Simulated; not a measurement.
**A ladder of settings on generalised stacking fault on (112) of a Nb-Li solid solution (54 atoms)**

One fixed geometry of generalised stacking fault on (112) of a Nb-Li solid solution (54 atoms) is solved on a ladder of settings. A setting counts as converged where the r.m.s. difference of forces stays under 1 % of the r.m.s. force.

Main program and level: unnamed code; Kohn-Sham DFT, PBE, PAW (set soft_2), plane waves.

### Step 1. The structure

The cell holds 54 atoms: 30 Nb and 24 Li. Its edges and angles: a = 8.820 Å, b = 4.801 Å, c = 25.177 Å, α = 90.0°, β = 87.2°, γ = 90.0°. It derives from Nb and Li. Bcc Nb lattice (a = 3.3949 Å, the value set for the mixture), cell with z along [112], 3 x 1 x 3 periods; the third cell vector is tilted by 0.417 of 1/2<111> (its sense, twinning or antitwinning, isn't checked) and lengthened by 0.2 Å, so the cell holds one fault; displaced by a Gaussian of 0.01 Å; 24 of 54 Nb sites given to Li at random (lattice constant by Vegard's rule between Nb and Li).

Limits known from the start: The cell is under 6 Å thick along one periodic direction, so every atom has periodic images of itself close by, which move with it. The host structure and its lattice constant were typed by rule, without a check against the phase diagram.

### Step 2. Plane-wave single point

The first run fixes the reference, at a cutoff of 420 eV.

Input file input.yaml:

```yaml
crystal:
  lattice:
    - [8.82021, 0.0, 0.0]
    - [0.0, 4.80111, 0.0]
    - [1.22504, 0.0, 25.14732]
  atoms:
    - { symbol: Nb, position: [0.53046, 0.99947, 0.99218] }
    - { symbol: Nb, position: [0.19442, 0.00111, 0.99115] }
    - { symbol: Li, position: [0.86333, 0.00176, 0.9917] }
    - { symbol: Nb, position: [0.77127, 0.49721, 0.05379] }
    - { symbol: Nb, position: [0.43747, 0.50134, 0.05439] }
    - { symbol: Li, position: [0.10424, 0.50079, 0.05474] }
    - { symbol: Li, position: [0.87293, 0.00146, 0.10948] }
    - { symbol: Li, position: [0.539, 0.00013, 0.11046] }
    - { symbol: Nb, position: [0.2054, 0.99986, 0.11033] }
    - { symbol: Nb, position: [0.6444, 0.49904, 0.16508] }
    - { symbol: Li, position: [0.31291, 0.5014, 0.16508] }
    - { symbol: Li, position: [0.97678, 0.49827, 0.1651] }
    - { symbol: Nb, position: [0.74782, 0.99869, 0.22063] }
    - { symbol: Nb, position: [0.41417, 0.00201, 0.21994] }
    - { symbol: Li, position: [0.07962, 0.99825, 0.21994] }
    - { symbol: Li, position: [0.85104, 0.50004, 0.27551] }
    - { symbol: Li, position: [0.51698, 0.49971, 0.27512] }
    - { symbol: Li, position: [0.18269, 0.50076, 0.27439] }
    - { symbol: Li, position: [0.62054, 0.00071, 0.33064] }
    - { symbol: Li, position: [0.28738, 0.00508, 0.33017] }
    - { symbol: Li, position: [0.95495, 0.99838, 0.3307] }
    - { symbol: Nb, position: [0.72469, 0.50104, 0.38487] }
    - { symbol: Nb, position: [0.39176, 0.49757, 0.3858] }
    - { symbol: Li, position: [0.05604, 0.49898, 0.38556] }
    - { symbol: Nb, position: [0.82817, 0.00098, 0.44071] }
    - { symbol: Nb, position: [0.49396, 0.00081, 0.44102] }
    - { symbol: Li, position: [0.15957, 0.00361, 0.44099] }
    - { symbol: Nb, position: [0.59688, 0.501, 0.49625] }
    - { symbol: Nb, position: [0.26409, 0.4988, 0.49601] }
    - { symbol: Li, position: [0.92983, 0.50142, 0.49596] }
    - { symbol: Nb, position: [0.70138, 0.99869, 0.55094] }
    - { symbol: Nb, position: [0.36653, 0.00473, 0.54988] }
    - { symbol: Nb, position: [0.03441, 0.00037, 0.55086] }
    - { symbol: Nb, position: [0.80491, 0.50211, 0.60604] }
    - { symbol: Li, position: [0.47066, 0.50218, 0.6064] }
    - { symbol: Li, position: [0.13709, 0.50218, 0.60614] }
    - { symbol: Nb, position: [0.57407, 0.99371, 0.6612] }
    - { symbol: Li, position: [0.24216, 0.99922, 0.66148] }
    - { symbol: Li, position: [0.9083, 0.00199, 0.66046] }
    - { symbol: Nb, position: [0.67855, 0.49864, 0.71581] }
    - { symbol: Li, position: [0.34686, 0.50163, 0.71604] }
    - { symbol: Nb, position: [0.01276, 0.50192, 0.71598] }
    - { symbol: Nb, position: [0.78274, 0.99908, 0.77107] }
    - { symbol: Nb, position: [0.44916, 0.99828, 0.77183] }
    - { symbol: Nb, position: [0.11658, 0.00102, 0.77176] }
    - { symbol: Nb, position: [0.55253, 0.50165, 0.82658] }
    - { symbol: Nb, position: [0.21658, 0.50277, 0.82574] }
    - { symbol: Li, position: [0.88481, 0.50352, 0.82697] }
    - { symbol: Nb, position: [0.65386, 0.00143, 0.88108] }
    - { symbol: Nb, position: [0.32269, 0.00151, 0.88147] }
    - { symbol: Nb, position: [0.98668, 0.00062, 0.88076] }
    - { symbol: Nb, position: [0.75877, 0.49809, 0.93645] }
    - { symbol: Li, position: [0.42455, 0.50147, 0.93643] }
    - { symbol: Li, position: [0.09213, 0.50072, 0.93671] }
kpoints:
  mp_grid: { grid: [2, 4, 1] }
hamiltonian:
  xc: pbe
scf:
  occupations: { method: cold, width: 0.15 }
output:
  forces: true
  stress: true
  populations: true
  dos:
    method: { smearing: { sigma: 0.08 } }
    de: 0.1
    projected: { site_lists: { Li: [Li], Nb: [Nb] } }
  eigenvalues: true
  write_density: true
  write_potential: true
  volumetric_format: npy
  elf: true
```

The run is started by

```sh
$ dft run input.yaml --threads 4 --pin off --max-ram 8192MiB --backend cpu --events-out ev --progress --plain --runs-dir out
```

Numbers of over 12 decimals in the logs are rounded to 6 here.

The log of the run:

```text
Engine: dft, x86_64-unknown-linux-gnu
Pseudopotentials: kind: paw
Pseudopotential: Nb, paw, valence charge 13, recommended cutoff 420 eV (normal), Nb.paw
Pseudopotential: Li, paw, valence charge 3, recommended cutoff 420 eV (normal), Li.paw
[... 5 lines on functional and potentials left out ...]
Crystal: 54 atoms, lattice volume = 1064.908 Å³
Basis set: ecut = 420 eV, 20759 PW (Γ), exchange–correlation on 120×72×360 points (8 copies of the dense FFT grid, shifted against one another)
Bands: 285, of which v1, the nominal top of the filled ones, is band 231 counted from 1 (230 counted from 0)
Symmetry: 1 space group operations
Space group: P1 (ITA 1), of the structure as read, at distance tolerance 1.0e-4 Å
k-points: 6 of 8 (time reversal used)
[... 5 lines on functional and potentials left out ...]
Initial density: superposition of atomic densities (neutral atoms: chi_scale 0, normalization atom), corrected by the library's trained network
Initial wavefunctions: pseudopotential atomic-orbital guess
Functional: x = pbe(κ = 0.804, μ = 0.219515), c = pbe(β = 0.066725)
SCF iter   1: F=—  HF=-141452.382482 eV  |F-HF|=—  |Δ(HF+E_count)|=         —  Δρ=8.74e-3  dr2=3.11e1  ethr=1.77e-3  ⟨swp⟩=9.5  Hψ=7982  notcnv=0
preconditioner: auto → Kerker (q_TF=auto, 2.374 Å⁻¹)  [metal: Δε(μ)=0.013 eV  Ē_g=2.510 eV  σ=0.150 eV  W_gap=0.06  n_scr=234 (ndim 8)  ℏωp=15.0 eV  f_vac=0.000  D(μ)=70.63/eV (n_scr^D=758)]
SCF iter   2: F=—  HF=-141452.261257 eV  |F-HF|=—  |Δ(HF+E_count)|=   1.21e-1  S|Δr|=    0.00e0  Δρ=3.69e-3  dr2=4.29e0  ethr=1.77e-3  ⟨swp⟩=1.0  Hψ=1968  notcnv=0  defer=1
SCF iter   3: F=—  HF=-141452.219888 eV  |F-HF|=—  |Δ(HF+E_count)|=   4.14e-2  S|Δr|=    0.00e0  Δρ=1.04e-3  dr2=4.62e-2  ethr=9.28e-4  ⟨swp⟩=1.0  Hψ=1552  notcnv=0  defer=1
SCF iter   4: F=—  HF=-141452.217948 eV  |F-HF|=—  |Δ(HF+E_count)|=   1.94e-3  S|Δr|=    0.00e0  Δρ=3.47e-4  dr2=5.02e-3  ethr=1.00e-5  ⟨swp⟩=2.0  Hψ=1771  notcnv=0  defer=1
SCF iter   5: F=—  HF=-141452.217682 eV  |F-HF|=—  |Δ(HF+E_count)|=   2.66e-4  S|Δr|=    0.00e0  Δρ=1.07e-4  dr2=5.74e-4  ethr=1.09e-6  ⟨swp⟩=2.0  Hψ=1941  notcnv=0  defer=1
SCF iter   6: F=—  HF=-141452.217663 eV  |F-HF|=—  |Δ(HF+E_count)|=   1.91e-5  S|Δr|=    0.00e0  Δρ=4.37e-5  dr2=8.49e-5  ethr=1.24e-7  ⟨swp⟩=2.0  Hψ=1842  notcnv=0  defer=1
SCF iter   7: F=—  HF=-141452.217512 eV  |F-HF|=—  |Δ(HF+E_count)|=   1.50e-4  S|Δr|=    0.00e0  Δρ=1.20e-5  dr2=4.85e-6  ethr=1.84e-8  ⟨swp⟩=2.0  Hψ=2179  notcnv=0  defer=1
SCF iter   8: F=—  HF=-141452.217512 eV  |F-HF|=—  |Δ(HF+E_count)|=   3.14e-7  S|Δr|=    0.00e0  Δρ=3.84e-6  dr2=4.84e-7  ethr=1.05e-9  ⟨swp⟩=2.0  Hψ=2089  notcnv=0  defer=1
SCF iter   9: F=-141452.217512 eV  HF=-141452.217512 eV  |F-HF|=3.77e-8  |Δ(HF+E_count)|=   3.39e-8  S|Δr|=    0.00e0  Δρ=1.28e-6  dr2=5.32e-8  ethr=2.16e-11  ⟨swp⟩=15.8  Hψ=10549  notcnv=0
SCF 1 converged in 9 iterations: F = -141452.217512 eV  dr2 = 5.32e-8
  greatest PAW one-centre occupation: 1.000 electrons in one spin orbital (limit 2), on the Li atom at site 47 (counted from 0), in its partial waves of l = 0
SCF converged after 9 iterations
Stability not checked: this state was not tested for a lower state beside it, because cold or Methfessel-Paxton smearing, or corrected tetrahedra, fill the levels in a way that the test cannot read (fill_not_monotonic; see scf.lower_state_search)
Free energy (F): -141452.217512 eV
Harris-Foulkes:  -141452.217512 eV  (|F-HF|=3.77e-8)
Internal energy: -141452.207437 eV  (E = F + TS)
E sigma→0 (E₀):  -141452.214154 eV
Entropy (-TS):   -0.010075 eV (-0.187 meV/atom)
Fermi energy:    9.206212 eV
--- Per-component energies (eV) ---
  E_band       = -6988.644224
  E_kinetic    = 12197.480827
  E_local      = -53586.329194  (includes V_loc(G=0)·N_el)
  E_nonlocal   = 2820.048438
  E_hartree    = 20856.519937
  E_xc         = -5439.337645
  E_vxc        = -6606.852526  (∫ρ·V_xc dr)
  E_paw        = -92704.230076  (= ΣΔE_a)
  E_vpaw       = -3526.018207  (= ΣTr[D̂ρ^β])
  E_aug_tail   = 0.000574  (compensation charges beyond the density's cutoff)
  E_ewald      = -25596.360298
  E_smearing   = -0.010075  (= −TS)
  E_closure    = 0.000000  (closes the sum)
  Σ components = -141452.217512   (vs F -141452.217512, Δ=0.00e0)
--- Forces (eV/Å), atoms counted from 1 ---
  atom   1  Nb     0.13942446     0.02506031     0.10503107
  atom   2  Nb     1.64948151    -0.00918392     0.61332246
  atom   3  Li     0.07723420    -0.05352630    -0.02472491
  atom   4  Nb    -2.22122676     0.06757905    -0.31377058
  atom   5  Nb     0.12838613    -0.01680884    -0.05871779
  atom   6  Li    -0.11980416    -0.00277252     0.02497074
  atom   7  Li    -0.12750326    -0.03983274     0.10043384
  atom   8  Li     0.41496281     0.00038959    -0.04084977
  atom   9  Nb     1.66580941     0.01885482    -1.48155928
  atom  10  Nb    -0.19986027    -0.01140217     0.07083399
  atom  11  Li    -0.22799595    -0.00592063     0.04150351
  atom  12  Li     0.01914960     0.01025184    -0.12682030
  atom  13  Nb    -2.11171693     0.01658056    -1.08602944
  atom  14  Nb     1.81752792    -0.01052865    -1.08069516
[...]
atom  53  Li    -0.28671381    -0.01033727     0.06523762
  atom  54  Li     0.07373030     0.00076922     0.05973231
  max |Σ_I F_I| component: 8.85e-6 eV/Å
--- Stress (GPa, compression-positive) ---
      -11.434860       0.022998       0.178685
        0.022998      -9.865801       0.041637
        0.178685       0.041637     -10.119611
  P = ⅓ Tr σ = -10.4734 GPa (-104.734 kbar)
--- Band table (eV; the first three rows and the last of 6) ---
  k-point 0: bands = ["-45.8538", "-45.8433", "-45.7438", "-45.7078", [... 269 levels ...], "11.0048", "11.0524", "11.1130", "11.1437", "11.1831", "11.2352", "11.2902", "11.3397", "11.3635", "11.3799", "11.4762", "11.4914"]
[...]
--- Löwdin populations: 54 sites ---
  site symbol       q [e]
     0     Nb     13.0200
     1     Nb     13.1944
     2     Li      2.6457
[...]
53     Li      2.6249
  spilling = 0.008237 (of n_electrons = 462.000000)
```

It took 57 s on 4 threads of Intel Xeon Platinum 8375C at 2.90GHz (Ice Lake), shared host; peak memory 4.5 GiB; 3.6 min of CPU time.

Read from the output:

```
free energy                             : -141452.2175 eV
free energy per atom                    : -2619.4855 eV/atom
SCF cycles                              : 9
pressure                                : -10.47 GPa
r.m.s. force component                  : 0.5269 eV/Å
longest force                           : 2.519 eV/Å
Fermi energy                            : 9.206 eV
levels partly filled by over 2 per cent : 60
spilling of the projection              : 0.008237
```

The r.m.s. force component of 0.53 eV/Å and the pressure of -10 GPa set the scale for the differences below.

### Step 3. Cutoff 500 eV

The basis is enlarged, to see how much basis error the reference still holds. It goes from 420 to 500 eV.

input.yaml, the sections that differ from step 2:

```yaml
output:
  forces: true
  stress: true
  populations: true
  dos:
    method: { smearing: { sigma: 0.1 } }
    de: 0.1
    projected: { site_lists: { Li: [Li], Nb: [Nb] } }
  eigenvalues: true
basis:
  ecutwfc: "500 eV"
# crystal, kpoints, hamiltonian, scf: as in step 2
```

The log of the run:

```text
[...]
Crystal: 54 atoms, lattice volume = 1064.908 Å³
Basis set: ecut = 500 eV, 27007 PW (Γ), exchange–correlation on 144×72×384 points (8 copies of the dense FFT grid, shifted against one another)
Bands: 285, of which v1, the nominal top of the filled ones, is band 231 counted from 1 (230 counted from 0)
Symmetry: 1 space group operations
[...]
k-points: 6 of 8 (time reversal used)
[...]
SCF iter   1: F=—  HF=-141452.397252 eV  |F-HF|=—  |Δ(HF+E_count)|=         —  Δρ=8.73e-3  dr2=3.11e1  ethr=1.77e-3  ⟨swp⟩=9.3  Hψ=7893  notcnv=0
[...]
SCF iter   8: F=—  HF=-141452.235304 eV  |F-HF|=—  |Δ(HF+E_count)|=   2.89e-7  S|Δr|=    0.00e0  Δρ=3.89e-6  dr2=4.93e-7  ethr=1.01e-9  ⟨swp⟩=2.0  Hψ=2101  notcnv=0  defer=1
SCF iter   9: F=-141452.235304 eV  HF=-141452.235304 eV  |F-HF|=3.65e-8  |Δ(HF+E_count)|=   3.27e-8  S|Δr|=    0.00e0  Δρ=1.29e-6  dr2=5.22e-8  ethr=2.16e-11  ⟨swp⟩=12.0  Hψ=6746  notcnv=0
SCF 1 converged in 9 iterations: F = -141452.235304 eV  dr2 = 5.22e-8
[...]
SCF converged after 9 iterations
[...]
Free energy (F): -141452.235304 eV
[...]
Internal energy: -141452.225229 eV  (E = F + TS)
E sigma→0 (E₀):  -141452.231946 eV
Entropy (-TS):   -0.010075 eV (-0.187 meV/atom)
Fermi energy:    9.206154 eV
[...]
Σ components = -141452.235304   (vs F -141452.235304, Δ=0.00e0)
--- Forces (eV/Å), atoms counted from 1 ---
  atom   1  Nb     0.13932175     0.02506494     0.10504176
  atom   2  Nb     1.64954952    -0.00918505     0.61334319
  atom   3  Li     0.07721079    -0.05352218    -0.02475493
  atom   4  Nb    -2.22126558     0.06758166    -0.31374313
[...]
atom  54  Li     0.07371815     0.00076963     0.05971789
  max |Σ_I F_I| component: 1.57e-5 eV/Å
--- Stress (GPa, compression-positive) ---
      -11.436601       0.022990       0.178699
        0.022990      -9.867501       0.041625
        0.178699       0.041625     -10.121255
  P = ⅓ Tr σ = -10.4751 GPa (-104.751 kbar)
--- Band table (eV; the first three rows and the last of 6) ---
[...]
--- Löwdin populations: 54 sites ---
  site symbol       q [e]
     0     Nb     13.0200
     1     Nb     13.1943
     2     Li      2.6457
[...]
53     Li      2.6249
  spilling = 0.008240 (of n_electrons = 462.000000)
```

Wall time 64 s (4 threads); peak memory 4.9 GiB; 4.2 min of CPU time.

Forces differ from the reference by 0.036 meV/Å r.m.s., 0.0069 % of their size, well within a tolerance of 1 %; the energy by -0.33 meV/atom.

### Step 4. Functional RPBE

This functional strengthens the gradient correction of exchange, which tends to weaken binding against PBE.

This step: Kohn-Sham DFT, RPBE, PAW (set soft_2), plane waves.

input.yaml, the sections that differ from step 3:

```yaml
hamiltonian:
  xc: rpbe
output:
  forces: true
  stress: true
  populations: true
  dos:
    method: { smearing: { sigma: 0.08 } }
    de: 0.1
    projected: { site_lists: { Li: [Li], Nb: [Nb] } }
  eigenvalues: true
# crystal, kpoints, scf: as in step 3
# basis: removed
```

The log of the run:

```text
[...]
Crystal: 54 atoms, lattice volume = 1064.908 Å³
Basis set: ecut = 420 eV, 20759 PW (Γ), exchange–correlation on 120×72×360 points (8 copies of the dense FFT grid, shifted against one another)
Bands: 285, of which v1, the nominal top of the filled ones, is band 231 counted from 1 (230 counted from 0)
Symmetry: 1 space group operations
[...]
k-points: 6 of 8 (time reversal used)
[...]
SCF iter   1: F=—  HF=-141678.816462 eV  |F-HF|=—  |Δ(HF+E_count)|=         —  Δρ=8.93e-3  dr2=3.18e1  ethr=1.77e-3  ⟨swp⟩=9.5  Hψ=7823  notcnv=0
[...]
SCF iter   9: F=—  HF=-141678.648523 eV  |F-HF|=—  |Δ(HF+E_count)|=   2.62e-8  S|Δr|=    0.00e0  Δρ=1.45e-6  dr2=1.04e-7  ethr=2.16e-11  ⟨swp⟩=11.7  Hψ=6633  notcnv=0
SCF iter  10: F=-141678.648523 eV  HF=-141678.648523 eV  |F-HF|=4.19e-9  |Δ(HF+E_count)|=   4.48e-9  S|Δr|=    0.00e0  Δρ=4.54e-7  dr2=6.28e-9  ethr=2.16e-11  ⟨swp⟩=3.0  Hψ=3540  notcnv=0
SCF 1 converged in 10 iterations: F = -141678.648523 eV  dr2 = 6.28e-9
[...]
SCF converged after 10 iterations
[...]
Free energy (F): -141678.648523 eV
[...]
Internal energy: -141678.638883 eV  (E = F + TS)
E sigma→0 (E₀):  -141678.645309 eV
Entropy (-TS):   -0.009639 eV (-0.179 meV/atom)
Fermi energy:    9.294075 eV
[...]
Σ components = -141678.648523   (vs F -141678.648523, Δ=0.00e0)
--- Forces (eV/Å), atoms counted from 1 ---
  atom   1  Nb     0.17272764     0.02562999     0.11411240
  atom   2  Nb     1.60233015    -0.00931267     0.62883503
  atom   3  Li     0.09217270    -0.05550005    -0.01205102
  atom   4  Nb    -2.15480917     0.06956975    -0.30268684
[...]
atom  54  Li     0.08207436     0.00094798     0.07599084
  max |Σ_I F_I| component: 7.53e-6 eV/Å
--- Stress (GPa, compression-positive) ---
       -9.734553       0.022537       0.187376
        0.022537      -8.163952       0.041458
        0.187376       0.041458      -8.396809
  P = ⅓ Tr σ = -8.7651 GPa (-87.651 kbar)
--- Band table (eV; the first three rows and the last of 6) ---
[...]
--- Löwdin populations: 54 sites ---
  site symbol       q [e]
     0     Nb     13.0179
     1     Nb     13.1908
     2     Li      2.6493
[...]
53     Li      2.6278
  spilling = 0.008226 (of n_electrons = 462.000000)
```

Run time: 59 s. Hardware: 4 threads; peak memory 4.5 GiB.

Forces differ from the reference by 23 meV/Å r.m.s., 4.4 % of their size; the pressure by +1.7 GPa.

### Step 5. Accuracy high

The program's preset is set to high. The cutoff stays at 420 eV, so this doesn't test the plane-wave basis.

This step: Kohn-Sham DFT, PBE, PAW (set soft_2), plane waves.

input.yaml, the sections that differ from step 4:

```yaml
hamiltonian:
  xc: pbe
output:
  forces: true
  stress: true
  populations: true
  dos:
    method: { smearing: { sigma: 0.1 } }
    de: 0.1
    projected: { site_lists: { Li: [Li], Nb: [Nb] } }
  eigenvalues: true
accuracy: high
# crystal, kpoints, scf: as in step 4
```

The log of the run:

```text
[...]
Crystal: 54 atoms, lattice volume = 1064.908 Å³
Basis set: ecut = 420 eV, 20759 PW (Γ), exchange–correlation on 144×80×384 points (8 copies of the dense FFT grid, shifted against one another)
Bands: 285, of which v1, the nominal top of the filled ones, is band 231 counted from 1 (230 counted from 0)
Symmetry: 1 space group operations
[...]
k-points: 6 of 8 (time reversal used)
[...]
SCF iter   1: F=—  HF=-141452.382145 eV  |F-HF|=—  |Δ(HF+E_count)|=         —  Δρ=8.73e-3  dr2=3.11e1  ethr=1.77e-3  ⟨swp⟩=9.5  Hψ=7980  notcnv=0
[...]
SCF iter  11: F=—  HF=-141452.217512 eV  |F-HF|=—  |Δ(HF+E_count)|=  2.91e-10  S|Δr|=    0.00e0  Δρ=1.57e-7  dr2=5.81e-10  ethr=1.00e-12  ⟨swp⟩=3.8  Hψ=4603  notcnv=0
SCF iter  12: F=-141452.217512 eV  HF=-141452.217512 eV  |F-HF|=2.91e-11  |Δ(HF+E_count)|=  8.73e-11  S|Δr|=    0.00e0  Δρ=4.01e-8  dr2=4.69e-11  ethr=1.00e-12  ⟨swp⟩=3.0  Hψ=3632  notcnv=0
SCF 1 converged in 12 iterations: F = -141452.217512 eV  dr2 = 4.69e-11
[...]
SCF converged after 12 iterations
[...]
Free energy (F): -141452.217512 eV
[...]
Internal energy: -141452.207438 eV  (E = F + TS)
E sigma→0 (E₀):  -141452.214154 eV
Entropy (-TS):   -0.010074 eV (-0.187 meV/atom)
Fermi energy:    9.206212 eV
[...]
Σ components = -141452.217512   (vs F -141452.217512, Δ=0.00e0)
--- Forces (eV/Å), atoms counted from 1 ---
  atom   1  Nb     0.13941191     0.02506011     0.10502924
  atom   2  Nb     1.64947953    -0.00918391     0.61331007
  atom   3  Li     0.07725099    -0.05352609    -0.02470923
  atom   4  Nb    -2.22124082     0.06757932    -0.31376149
[...]
atom  54  Li     0.07373752     0.00076914     0.05975154
  max |Σ_I F_I| component: 5.61e-7 eV/Å
--- Stress (GPa, compression-positive) ---
      -11.434852       0.022998       0.178690
        0.022998      -9.865795       0.041637
        0.178690       0.041637     -10.119607
  P = ⅓ Tr σ = -10.4734 GPa (-104.734 kbar)
--- Band table (eV; the first three rows and the last of 6) ---
[...]
--- Löwdin populations: 54 sites ---
  site symbol       q [e]
     0     Nb     13.0200
     1     Nb     13.1944
     2     Li      2.6457
[...]
53     Li      2.6249
  spilling = 0.008237 (of n_electrons = 462.000000)
```

Run time: 63 s. Hardware: 4 threads; peak memory 4.6 GiB; 4 min of CPU time.

Forces differ from the reference by 0.01 meV/Å r.m.s., 0.0018 % of their size, well within a tolerance of 1 %.

[end of part 1 of 3]

[Logs are printed without paths, hosts, clocks, repeated set-up lines and the standing remarks that a program may print on its own settings, such as how far it seeks lower states.]

[Hosts, paths, dates, database ids (printed as entryN), source tags and the programs' standing remarks are cut or masked in the printed files.]
